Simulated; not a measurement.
Records of electronic-structure calculations.

```cif
data_cabesb
_symmetry_space_group_name_H-M 'P6_3/mmc'
_symmetry_Int_Tables_number 194
_cell_length_a 4.1197
_cell_length_b 4.1197
_cell_length_c 8.7806
_cell_angle_alpha 90.000
_cell_angle_beta 90.000
_cell_angle_gamma 120.000
_cell_volume 129.06
loop_
_atom_site_label
_atom_site_type_symbol
_atom_site_symmetry_multiplicity
_atom_site_Wyckoff_symbol
_atom_site_fract_x
_atom_site_fract_y
_atom_site_fract_z
_atom_site_occupancy
Sb1 Sb 2 c 0.66667 0.33333 0.75000 1
Ca1 Ca 2 a 0.00000 0.00000 0.50000 1
Be1 Be 2 d 0.66667 0.33333 0.25000 1
_calc_subject 'CaBeSb: relaxing a made-up structure'
_calc_method 'DFT, PBEsol, plane-wave PAW, files of the set soft_1, scalar-relativistic, no spin, cell and ions relaxed at zero pressure; PAW set soft_1 (and 1 further level or step)'
_calc_program 'unnamed code'
_calc_settings_of_one_run 'cutoff 420 eV, 7×7×4 k-mesh, Fermi-Dirac occupations, smearing width 0.05 eV, PAW set soft 1'
_calc_cost '2 runs, 17 s in all on 4 threads of Arm Neoverse V2, shared host (the runs of this entry)'
_calc_notes 'Bands cross the Fermi level, so it is a metal or semimetal at this level. Spin-orbit coupling is left out, which can matter for elements this heavy.'
_calc_space_group_relaxed 'P6_3/mmc'
_calc_conventional_cell 'a = 4.120, b = 4.120, c = 8.781 Å; α = 90.0°, β = 90.0°, γ = 120.0°'
_calc_volume_per_atom '21.51 Å³ (guess 23.22)'
```

[Logs are printed without paths, hosts, clocks, repeated set-up lines and the standing remarks that a program may print on its own settings, such as how far it seeks lower states.]

[Hosts, paths, dates, database ids (printed as entryN), source tags and the programs' standing remarks are cut or masked in the printed files.]
